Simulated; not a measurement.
Records of electronic-structure calculations.

```
! title: Stack of 1T-HfS2 under 1T-HgI2, shifted by two thirds of the diagonal in a perpendicular field
! method: plane-wave DFT, PBE-D3(BJ), built-in PAW (and 1 further level or step)
! program: unnamed code
! settings of one run: cutoff 420 eV, 18×18×1 k-mesh, smearing width 0.02585 eV, 2 layers, stack of 1T-HfS2 under 1T-HgI2, shifted by two thirds of the diagonal
! cost: 8 runs, 7.6 min in all on 4 threads of Arm Neoverse V2, shared host (the runs of this entry)
! notes: The program’s warnings: xc potential rough in thin density. Semilocal functionals give gaps that are too small, and excitons are not included. Spin-orbit coupling is left out, which matters for the bands of elements this heavy.
! gap without field: 0.309 eV
! ionisation energy, upper face: 5.10 eV
! electron affinity, upper face: 4.79 eV
! step between the vacuum levels: -0.0510 eV
! equivalent conductor thickness, atoms held: 11.1 Å
CELL_PARAMETERS angstrom
3.85884 0.00000 0.00000
-1.92942 3.34185 0.00000
0.00000 0.00000 28.25167
ATOMIC_POSITIONS crystal
S 0.66667 0.33333 0.31857
Hf 0.00000 0.00000 0.36593
S 0.33333 0.66667 0.41329
I 0.33333 0.66667 0.54222
Hg 0.66667 0.33333 0.61184
I 0.00000 0.00000 0.68143
```

[Logs are printed without paths, hosts, clocks, repeated set-up lines and the standing remarks that a program may print on its own settings, such as how far it seeks lower states.]

[Hosts, paths, dates, database ids (printed as entryN), source tags and the programs' standing remarks are cut or masked in the printed files.]

[Maps of the electrostatic potential energy from the program leave out the sawtooth potential of an applied field or a dipole correction, so their vacuum need not be flat; planar profiles and work functions include it.]
